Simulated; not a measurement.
# Cu(111) / 2 × (2 Ru(0001), 2 Cu(111)) / Cu(111): do interface resistances add?, part 2 of 2

Aim: resistance against the number of bilayers, first Cu(111) / 2 × (2 Ru(0001), 2 Cu(111)) / Cu(111).

unnamed code; plane-wave DFT, PBE, PAW files; ballistic transport by layer matching (Landauer), zero bias.

So far. Step 4 (With 4 films, bilayers 4): The conductance of the junction is 7.4e14 S/m², 1.5 % under the 7.5e14 S/m² of the last finished run, within the error estimates, leads' steps apart, of 5.7 and 5.9 %.

**5. With 5 films, bilayers 5**

The stack now holds 5 films; the k-mesh follows the cell, and the energies span -0.27 to 0.27 eV.

System of this step: Cu(111) / 5 × (2 Ru(0001), 2 Cu(111)) / Cu(111). The cell holds 26 atoms: 16 Cu and 10 Ru. Its edges and angles: a = 2.556 Å, b = 2.556 Å, c = 57.402 Å, α = 88.7°, β = 91.3°, γ = 120.0°. It derives from Cu and Ru. Regions: lead, 8 atoms (8 Cu); films, 18 atoms (10 Ru and 8 Cu). The structure is stacked along c, and the current runs across the ab planes.

File input.yaml:

```yaml
crystal:
  lattice:
    - [2.5561627297, 0.0, 0.0]
    - [-1.2780813649, 2.2137018601, 0.0]
    - [-1.2780813649, 0.73790062, 57.3830544243]
  atoms:
    - { symbol: Cu, position: [0.0060618887, 0.9939381113, 0.018185666] }
    - { symbol: Cu, position: [0.3515189994, 0.6484810006, 0.0545569981] }
    - { symbol: Cu, position: [0.6969761101, 0.3030238899, 0.0909283302] }
    - { symbol: Cu, position: [0.0424332208, 0.9575667792, 0.1272996623] }
    - { symbol: Ru, position: [0.3887960876, 0.6112039124, 0.1663882627] }
    - { symbol: Ru, position: [0.7360647105, 0.2639352895, 0.2081941314] }
    - { symbol: Cu, position: [0.0824275772, 0.9175724228, 0.2472827317] }
    - { symbol: Cu, position: [0.4278846879, 0.5721153121, 0.2836540638] }
[... 14 atom lines left out ...]
    - { symbol: Cu, position: [0.6242334459, 0.3757665541, 0.8727003377] }
    - { symbol: Cu, position: [0.9696905566, 0.0303094434, 0.9090716698] }
    - { symbol: Cu, position: [0.3151476673, 0.6848523327, 0.9454430019] }
    - { symbol: Cu, position: [0.660604778, 0.339395222, 0.981814334] }
kpoints:
  mp_grid: { grid: [17, 17, 1] }
hamiltonian:
  xc: pbe
scf:
  occupations: { method: fermi_dirac, width: 0.1 }
output:
  transmission:
    leads: [[0, 1]]
    kmesh: [32, 32]
    e_range: [-0.27, 0.27]
    de: 0.036
  write_potential: true
  write_density: true
  volumetric_format: npy
```

Launch:

```console
dft run input.yaml --threads 4 --pin off --max-ram 8192MiB --backend cpu --events-out ev --progress --plain --runs-dir out
```

Elapsed: 5.1 min, on 4 threads of Arm Neoverse V2, shared host; peak memory 5.3 GiB; 19 min of CPU time.

Numbers from this step:

```yaml
free_energy: -164784.4509 eV
energy_at_zero_smearing: -164784.1229 eV
fermi_energy: 19.59 eV
lead_conductance_per_cell: 0.7895 G₀
conductance_of_the_junction: 7.30e14 S/m²
junction_conductance_per_cell: 0.5330 G₀
estimated_errors_of_the_junction_s_conductance: 0.4, 0, 6.1, 6.7, 2.1 % (energy step, band edges, k-mesh, leads' steps, distance from neutral)
area_resistance_that_the_stack_adds_contact_term_taken_off_spin_by_spin: 0.4452 fΩ m²
```

Per spin. Table of transmission, zone mean by energy, zero at the Fermi level:

```csv
energy (eV),"transmission, zone mean"
-0.270,0.415
-0.234,0.374
-0.198,0.375
-0.162,0.400
-0.126,0.454
-0.090,0.462
-0.054,0.493
-0.018,0.511
0.018,0.568
0.054,0.541
0.090,0.588
0.126,0.578
0.162,0.650
0.198,0.652
0.234,0.676
0.270,0.702
```

The conductance of the junction is 7.3e14 S/m², 1.1 % under the 7.4e14 S/m² of the last finished run, within the error estimates, leads' steps apart, of 5.9 and 6.1 %.

**6. The ladder**

Times are for 4 threads of Arm Neoverse V2, shared host. The runs compared:

```csv
no.,bilayers,"area resistance that the stack adds (contact term taken off, spin by spin) (fΩ m²)",conductance of the junction (S/m²),time,memory (GiB)
1,2,0.3614,7.77e14,3.6 min,1.8
2,3,0.4104,7.49e14,58 s,1.8
3,4,0.4306,7.38e14,3.8 min,3.9
4,5,0.4452,7.30e14,5.1 min,5.3
```

**7. With 3 films**

A repeat with a changed input, to see how far the result depends on it.

This step: plane-wave DFT, PBE, PAW files; ballistic transport by layer matching (Landauer), zero bias; changed: basis.ecutwfc = "14.7 Ry".

System of this step: Cu(111) / 3 × (2 Ru(0001), 2 Cu(111)) / Cu(111). The cell holds 18 atoms: 12 Cu and 6 Ru. Cell: a = 2.556 Å, b = 2.556 Å, c = 39.439 Å, α = 90.0°, β = 90.0°, γ = 120.0°. It derives from Cu and Ru. Regions: lead, 8 atoms (8 Cu); films, 10 atoms (6 Ru and 4 Cu). The structure is stacked along c, and the current runs across the ab planes.

File input.yaml:

```yaml
crystal:
  lattice:
    - [2.5561627297, 0.0, 0.0]
    - [-1.2780813649, 2.2137018601, 0.0]
    - [0.0, 0.0, 39.4388681645]
  atoms:
    - { symbol: Cu, position: [0.0, 0.0, 0.0264599141] }
    - { symbol: Cu, position: [0.3333333333, 0.6666666667, 0.0793797424] }
    - { symbol: Cu, position: [0.6666666667, 0.3333333333, 0.1322995706] }
    - { symbol: Cu, position: [0.0, 0.0, 0.1852193988] }
    - { symbol: Ru, position: [0.3333333333, 0.6666666667, 0.242092818] }
    - { symbol: Ru, position: [0.6666666667, 0.3333333333, 0.3029198282] }
    - { symbol: Cu, position: [0.0, 0.0, 0.3597932475] }
    - { symbol: Cu, position: [0.3333333333, 0.6666666667, 0.4127130757] }
    - { symbol: Ru, position: [0.6666666667, 0.3333333333, 0.4695864949] }
    - { symbol: Ru, position: [0.0, 0.0, 0.5304135051] }
    - { symbol: Cu, position: [0.3333333333, 0.6666666667, 0.5872869243] }
    - { symbol: Cu, position: [0.6666666667, 0.3333333333, 0.6402067525] }
    - { symbol: Ru, position: [0.0, 0.0, 0.6970801718] }
    - { symbol: Ru, position: [0.3333333333, 0.6666666667, 0.757907182] }
    - { symbol: Cu, position: [0.6666666667, 0.3333333333, 0.8147806012] }
    - { symbol: Cu, position: [0.0, 0.0, 0.8677004294] }
    - { symbol: Cu, position: [0.3333333333, 0.6666666667, 0.9206202576] }
    - { symbol: Cu, position: [0.6666666667, 0.3333333333, 0.9735400859] }
kpoints:
  mp_grid: { grid: [17, 17, 1] }
hamiltonian:
  xc: pbe
scf:
  occupations: { method: fermi_dirac, width: 0.1 }
output:
  transmission:
    leads: [[0, 1]]
    kmesh: [32, 32]
    e_range: [-0.27, 0.27]
    de: 0.036
  write_potential: true
  write_density: true
  volumetric_format: npy
basis:
  ecutwfc: "14.7 Ry"
```

Run time: 26 s. Hardware: 4 threads; peak memory 0.91 GiB.

Residual by cycle:

cycle, log10 residual and a bar from the least value:
```
        1        1.8 ##############################
        2        1.4 #############################
        3        0.1 #########################
        4       -0.2 ########################
        5       -1.6 ####################
        6       -2.1 ##################
        7       -3.0 ###############
        8       -3.6 ##############
        9       -4.0 ############
       10       -5.4 ########
       11       -6.3 #####
       12       -7.9
```

The run finished with changed settings (basis.ecutwfc = "14.7 Ry"); it serves as a test.

Side by side:

```csv
quantity,this run,sound run,difference
free energy (eV),-114530.37,-114771.10,241
energy at zero smearing (eV),-114530.16,-114770.89,241
Fermi energy (eV),18.540,19.238,-0.698
step of the lead's potential (meV),9.6,6.2,3.40
ballistic conductance of the lead (S/m²),1.163e15,1.081e15,8.2e13
lead conductance per cell (G₀),0.84936,0.78940,0.0600
conductance of the junction (S/m²),7.010e14,7.487e14,-4.8e13
junction conductance per cell (G₀),0.51194,0.54681,-0.0349
"area resistance that the stack adds (contact term taken off, spin by spin) (fΩ m²)",0.56669,0.41038,0.156
```

One result that differs is the step of the lead's potential, 9.6 meV against 6.2 meV.

**8. Outcome**

```json
{
 "area resistance, 2 films": "0.361 fΩ m²",
 "area resistance, 3 films": "0.410 fΩ m²",
 "area resistance, 4 films": "0.431 fΩ m²",
 "area resistance, 5 films": "0.445 fΩ m²"
}
```

In words: The stack adds 0.36 fΩ m² with 2 films and 0.45 fΩ m² with 5. From 3 films on no step exceeds the two runs' error estimates together, so further interfaces add little that these runs resolve. Atoms sit on ideal sites and aren't relaxed. Ru(0001) is compressed by 5.5 % in plane to fit Cu(111), at its own atomic volume.

[Logs are printed without paths, hosts, clocks, repeated set-up lines and the standing remarks that a program may print on its own settings, such as how far it seeks lower states.]

[Hosts, paths, dates, database ids (printed as entryN), source tags and the programs' standing remarks are cut or masked in the printed files.]
